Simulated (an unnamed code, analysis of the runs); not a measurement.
# linear Tl chain: one bond drawn out, part 4 of 4

How fast does the current decay across a gap in a linear Tl chain?

unnamed code; DFT LDA, plane waves, PAW; relaxation of a chain's period (the session's first sound run).

So far, conductance of the junction (G₀): step 4 (transmission, stretch of the bond -0.2 Å) 2.97; step 8 (stretch of the bond 1.2 Å) 1.87; step 9 (stretch of the bond 1.8 Å) 0.914; step 11 (stretch of the bond 2.5 Å) 0.302; step 12 (stretch of the bond 3.3 Å) 0.0723.

## (13) The open system, stretch of the bond 4.2 Å

Level of this step: DFT LDA, plane waves, PAW; transmission of a junction in a chain (unnamed code).

The bond is now opened by 4.2 Å, the other bonds kept.

The cell differs from the one that the last finished run ended in (c 38.232 → 39.132 Å).

File input.yaml:

```yaml
crystal:
  lattice:
    - [7.5, 0.0, 0.0]
    - [0.0, 7.5, 0.0]
    - [0.0, 0.0, 39.1322690513]
  atoms:
    - { symbol: Tl, position: [0.5, 0.5, 0.0] }
    - { symbol: Tl, position: [0.5, 0.5, 0.074389308] }
    - { symbol: Tl, position: [0.5, 0.5, 0.148778616] }
    - { symbol: Tl, position: [0.5, 0.5, 0.223167924] }
    - { symbol: Tl, position: [0.5, 0.5, 0.297557233] }
    - { symbol: Tl, position: [0.5, 0.5, 0.371946541] }
    - { symbol: Tl, position: [0.5, 0.5, 0.553664151] }
    - { symbol: Tl, position: [0.5, 0.5, 0.628053459] }
    - { symbol: Tl, position: [0.5, 0.5, 0.702442767] }
    - { symbol: Tl, position: [0.5, 0.5, 0.776832076] }
    - { symbol: Tl, position: [0.5, 0.5, 0.851221384] }
    - { symbol: Tl, position: [0.5, 0.5, 0.925610692] }
kpoints:
  mp_grid: { grid: [1, 1, 4] }
scf:
  occupations: { method: fermi_dirac, width: 0.05 }
hamiltonian:
  xc: lda
output:
  transmission:
    e_range: [-2, 2]
    de: 0.035
    kmesh: [1, 1]
    reduced_basis: true
    leads: [[11, 0]]
  dos: { projected: true, e_range: [-4, 3] }
  write_potential: true
  write_density: true
  volumetric_format: npy
```

Launch:

```console
> dft run input.yaml --threads 4 --pin off --max-ram 8192MiB --backend cpu --events-out ev --progress --plain --runs-dir out
```

Numbers of over 12 decimals in the logs are rounded to 6 here.

The program printed:

```text
[...]
Crystal: 12 atoms, lattice volume = 2201.190 Å³
Basis set: ecut = 420 eV, 43131 PW (Γ)
Bands: 94, of which v1, the nominal top of the filled ones, is band 78 counted from 1 (77 counted from 0)
Symmetry: 16 space group operations
[...]
k-points: 3 of 4
[...]
basis      : 497 plane waves across, 49 finite elements along
  points     : 1, standing for a mesh of 1 x 1
[...]
filled         : 30.0 meV over the level at which it is neutral
    channels       : 3.000000e0 a spin
[...]
junction   : crystal 0 to crystal 0, -1.46 to 34.77 Å
    transmission   : 1.378430e-2 a spin
[...]
conductance    : 1.8631e12 S/m² at 300 K (1.8600e12 on every other energy)
[...]
resistance     : 5.3433e-1 Ω µm² beyond half of each lead's own
[key lines of the parts left out:]
SCF converged after 13 iterations
Free energy (F): -133741.206343 eV
Fermi energy:    -1.212026 eV
```

The job ended after 39 s (4 threads of Arm Neoverse V1, shared host; peak memory 3.1 GiB; 2.3 min of CPU time).

The conductance is 0.0135 G₀, with 3 channels a spin open in the lead. The conductance is 0.19 times that of the last run that gave one. The lead's Hamiltonian steps by 15.6 meV, which the program lets pass, though it counts in the error estimate.

## (14) Comparing the runs

Times are for 4 threads of Arm Neoverse V1, shared host. Results by setting:

| no. | stretch of the bond (Å) | conductance at 300 K (G₀) | time | memory (GiB) |
| --- | --- | --- | --- | --- |
| 1 | -0.2 | 2.972 | 34 s | 2.7 |
| 2 | 0.3 | 2.937 | 39 s | 2.8 |
| 3 | 0.7 | 2.626 | 35 s | 2.8 |
| 4 | 1.2 | 1.866 | 38 s | 2.8 |
| 5 | 1.8 | 0.9143 | 39 s | 2.9 |
| 6 | 2.5 | 0.3019 | 38 s | 2.9 |
| 7 | 3.3 | 0.07229 | 38 s | 3.0 |
| 8 | 4.2 | 0.01353 | 39 s | 3.1 |

The runs together. The transmission by energy, zero at the Fermi level:

| energy (eV) | -0.2 | 0.3 | 1.2 | 1.8 | 3.3 | 4.2 |
| --- | --- | --- | --- | --- | --- | --- |
| -2.000 | 0 | 0 | 0 | 0 | 0 | 0 |
| -1.790 | 0 | 0 | 0 | 0 | 0 | 0 |
| -1.615 | 0 | 0 | 0 | 0 | 0 | 0 |
| -1.405 | 0 | 0 | 0 | 0 | 0 | 0 |
| -1.195 | 1.000 | 0.955 | 0.258 | 0.0791 | 0.00350 | 5.1e-4 |
| -0.985 | 0.999 | 0.986 | 0.542 | 0.217 | 0.0118 | 0.00184 |
| -0.810 | 0.999 | 0.990 | 0.644 | 0.303 | 0.0198 | 0.00324 |
| -0.600 | 0.999 | 0.991 | 0.704 | 0.373 | 0.0297 | 0.00517 |
| -0.390 | 0.998 | 0.991 | 0.731 | 0.415 | 0.0387 | 0.00722 |
| -0.215 | 0.998 | 0.991 | 0.739 | 0.434 | 0.0454 | 0.00896 |
| -0.005 | 2.98 | 2.95 | 1.94 | 0.967 | 0.0748 | 0.0138 |
| 0.205 | 2.95 | 2.87 | 1.46 | 0.693 | 0.0694 | 0.0148 |
| 0.415 | 2.92 | 2.81 | 1.29 | 0.632 | 0.0758 | 0.0178 |
| 0.590 | 2.92 | 2.81 | 1.28 | 0.639 | 0.0853 | 0.0215 |
| 0.800 | 2.92 | 2.82 | 1.32 | 0.669 | 0.101 | 0.0277 |
| 1.010 | 2.93 | 2.83 | 1.36 | 0.709 | 0.123 | 0.0369 |
| 1.185 | 2.93 | 2.84 | 1.40 | 0.746 | 0.147 | 0.0483 |
| 1.395 | 2.94 | 2.85 | 1.44 | 0.794 | 0.187 | 0.0697 |
| 1.605 | 2.94 | 2.85 | 1.47 | 0.844 | 0.248 | 0.107 |
| 1.815 | 2.94 | 2.84 | 1.48 | 0.900 | 0.346 | 0.178 |

## (15) The trend

This step: exponential fit of the tunnelling conductance (analysis of the runs above).

A straight line through the logarithm tests for exponential decay.

Table of conductance of the junction by stretch of one bond:

| stretch of one bond (Å) | conductance of the junction (G₀) |
| --- | --- |
| 1.800 | 0.914 |
| 2.500 | 0.302 |
| 3.300 | 0.0723 |
| 4.200 | 0.0135 |

Least-squares line through the logarithm of the conductance of the junction (ln values against stretch of one bond). The fit:

| slope | intercept | r.m.s. residual | points |
| --- | --- | --- | --- |
| -1.762 | 3.144 | 0.05462 | 4 |

By hand, from the two widest gaps: β = ln(0.0723 / 0.0135) / 0.9 Å = 1.86 per Å. With G ∝ exp(−2κd), κ = 0.931 Å⁻¹, and a flat barrier of ħ²κ²/2m = 3.81 eV·Å² × κ² = 3.30 eV would give it.

## (16) The same system on other settings

This step: DFT LDA, plane waves, PAW; transmission of a junction in a chain; changed: output.transmission.temperature = 0.5, scf.max_iter = 50 (unnamed code).

The input of the transmission run (1.2 Å) is made doubtful on purpose.

File input.yaml:

```yaml
crystal:
  lattice:
    - [7.5, 0.0, 0.0]
    - [0.0, 7.5, 0.0]
    - [0.0, 0.0, 36.1322690513]
  atoms:
    - { symbol: Tl, position: [0.5, 0.5, 0.0] }
    - { symbol: Tl, position: [0.5, 0.5, 0.080565724] }
    - { symbol: Tl, position: [0.5, 0.5, 0.161131448] }
    - { symbol: Tl, position: [0.5, 0.5, 0.241697172] }
    - { symbol: Tl, position: [0.5, 0.5, 0.322262897] }
    - { symbol: Tl, position: [0.5, 0.5, 0.402828621] }
    - { symbol: Tl, position: [0.5, 0.5, 0.516605655] }
    - { symbol: Tl, position: [0.5, 0.5, 0.597171379] }
    - { symbol: Tl, position: [0.5, 0.5, 0.677737103] }
    - { symbol: Tl, position: [0.5, 0.5, 0.758302828] }
    - { symbol: Tl, position: [0.5, 0.5, 0.838868552] }
    - { symbol: Tl, position: [0.5, 0.5, 0.919434276] }
kpoints:
  mp_grid: { grid: [1, 1, 4] }
scf:
  occupations: { method: fermi_dirac, width: 0.05 }
  max_iter: 50
hamiltonian:
  xc: lda
output:
  transmission:
    e_range: [-2, 2]
    de: 0.035
    kmesh: [1, 1]
    reduced_basis: true
    leads: [[11, 0]]
    temperature: 0.5
  dos: { projected: true, e_range: [-4, 3] }
  write_potential: true
  write_density: true
  volumetric_format: npy
```

The program printed:

```text
Error: invalid value for `output.transmission.temperature`: must be finite and ≥ 1.2; got 0.5 K
```

It took 0.13 s on 4 threads; peak memory 0.087 GiB.

The program refused the input before any cycle.

The program's message: “Error: invalid value for `output.transmission.temperature`: must be finite and ≥ 1.2; got 0.5 K”

The change that led to it: output.transmission.temperature = 0.5.

## (17) A varied input

This step: DFT r2SCAN, plane waves, PAW; transmission of a junction in a chain; changed: hamiltonian.xc = "r2scan", basis.ecutrho_ratio = 9 (unnamed code).

The atoms of the transmission run (1.2 Å) are kept and the input is varied, to see whether the result depends on it.

input.yaml: that of step 16 with these lines changed.

```diff
@@ -22,5 +22,4 @@
   occupations: { method: fermi_dirac, width: 0.05 }
-  max_iter: 50
 hamiltonian:
-  xc: lda
+  xc: r2scan
 output:
@@ -32,3 +31,2 @@
     leads: [[11, 0]]
-    temperature: 0.5
   dos: { projected: true, e_range: [-4, 3] }
@@ -37 +35,3 @@
   volumetric_format: npy
+basis:
+  ecutrho_ratio: 9
```

The program printed:

```text
Engine: dft, aarch64-unknown-linux-gnu
Pseudopotentials: kind: paw
Pseudopotential: Tl, paw, valence charge 13, recommended cutoff 500 eV (meta_gga), Tl.paw
Functional definition: r2SCAN
  parameter k0 = 0.174
  parameter k1 = 0.065
  parameter a1 = 4.9479
  exchange = r2scan_x(k0 = k0, k1 = k1, a1 = a1)
  correlation = r2scan_c
Error: memory limit exceeded: the `transmission` phase of `transmission` needs 10.34 GiB against the run's memory maximum of 8.00 GiB; largest carriers: source scf tables 8.38 GiB, transmission 1.34 GiB, unmodelled-tail allowance 0.36 GiB, source scf state 0.27 GiB; this run sums exchange and correlation above basis.xc_grid: 1 (its plan line states the level, which a resume's fixed deck keeps): xc box scratch, where  [...]
with nothing else changed it takes a maximum of at least 10.35 GiB, with nothing to spare, and 11.38 GiB leaves up to a tenth: --max-ram 11.38GiB where that set the maximum, else more of the term that did, and with no share typed, where 11.38 GiB is over 0.88 of the host's memory or its container's limit, a share of 0.88 or more that holds the maximum too (--max-ram-frac F), where one does; The budget is ten eleventh [...]
`transmission` follows the SCF: where the deck gives it k-points, a mesh or a band count of its own, those are what to reduce (not on a resume, whose deck is fixed)
```

It took 4.8 s on 4 threads; peak memory 0.64 GiB.

The input was rejected at the start.

The program's message: “Error: memory limit exceeded: the `transmission` phase of `transmission` needs 10.34 GiB against the run's memory maximum of 8.00 GiB; largest carriers: source scf tables 8.38 GiB, transmission 1.34 G …”

## (18) Summary of results

| Property | Result |
| --- | --- |
| conductance, bond stretched by -0.2 Å | 2.97 G₀ |
| conductance, bond stretched by 0.3 Å | 2.94 G₀ |
| conductance, bond stretched by 0.7 Å | 2.63 G₀ |
| conductance, bond stretched by 1.2 Å | 1.87 G₀ |
| conductance, bond stretched by 1.8 Å | 0.914 G₀ |
| conductance, bond stretched by 2.5 Å | 0.302 G₀ |
| conductance, bond stretched by 3.3 Å | 0.0723 G₀ |
| conductance, bond stretched by 4.2 Å | 0.0135 G₀ |
| mean slope of −ln G over the 4 widest gaps | 1.76 per Å, one decade in 1.31 Å |

In words: The conductance falls from 2.97 G₀ to 0.0135 G₀ as the bond goes from -0.2 to 4.2 Å of stretch. The fit over the 4 widest gaps begins near contact or bends, so its slope of 1.76 per Å is a mean and no vacuum decay constant. The other bonds were kept at the relaxed length, so the jump to contact of a real chain is absent. Transport is coherent and elastic here: the atoms are frozen, so scattering by vibrations plays no part. Spin-orbit coupling is left out, which matters for the bands of heavy atoms. The lead's cell of one atom keeps the chain straight and evenly spaced; a zigzag or dimerised form may lie lower.

[Logs are printed without paths, hosts, clocks, repeated set-up lines and the standing remarks that a program may print on its own settings, such as how far it seeks lower states.]

[Hosts, paths, dates, database ids (printed as entryN), source tags and the programs' standing remarks are cut or masked in the printed files.]
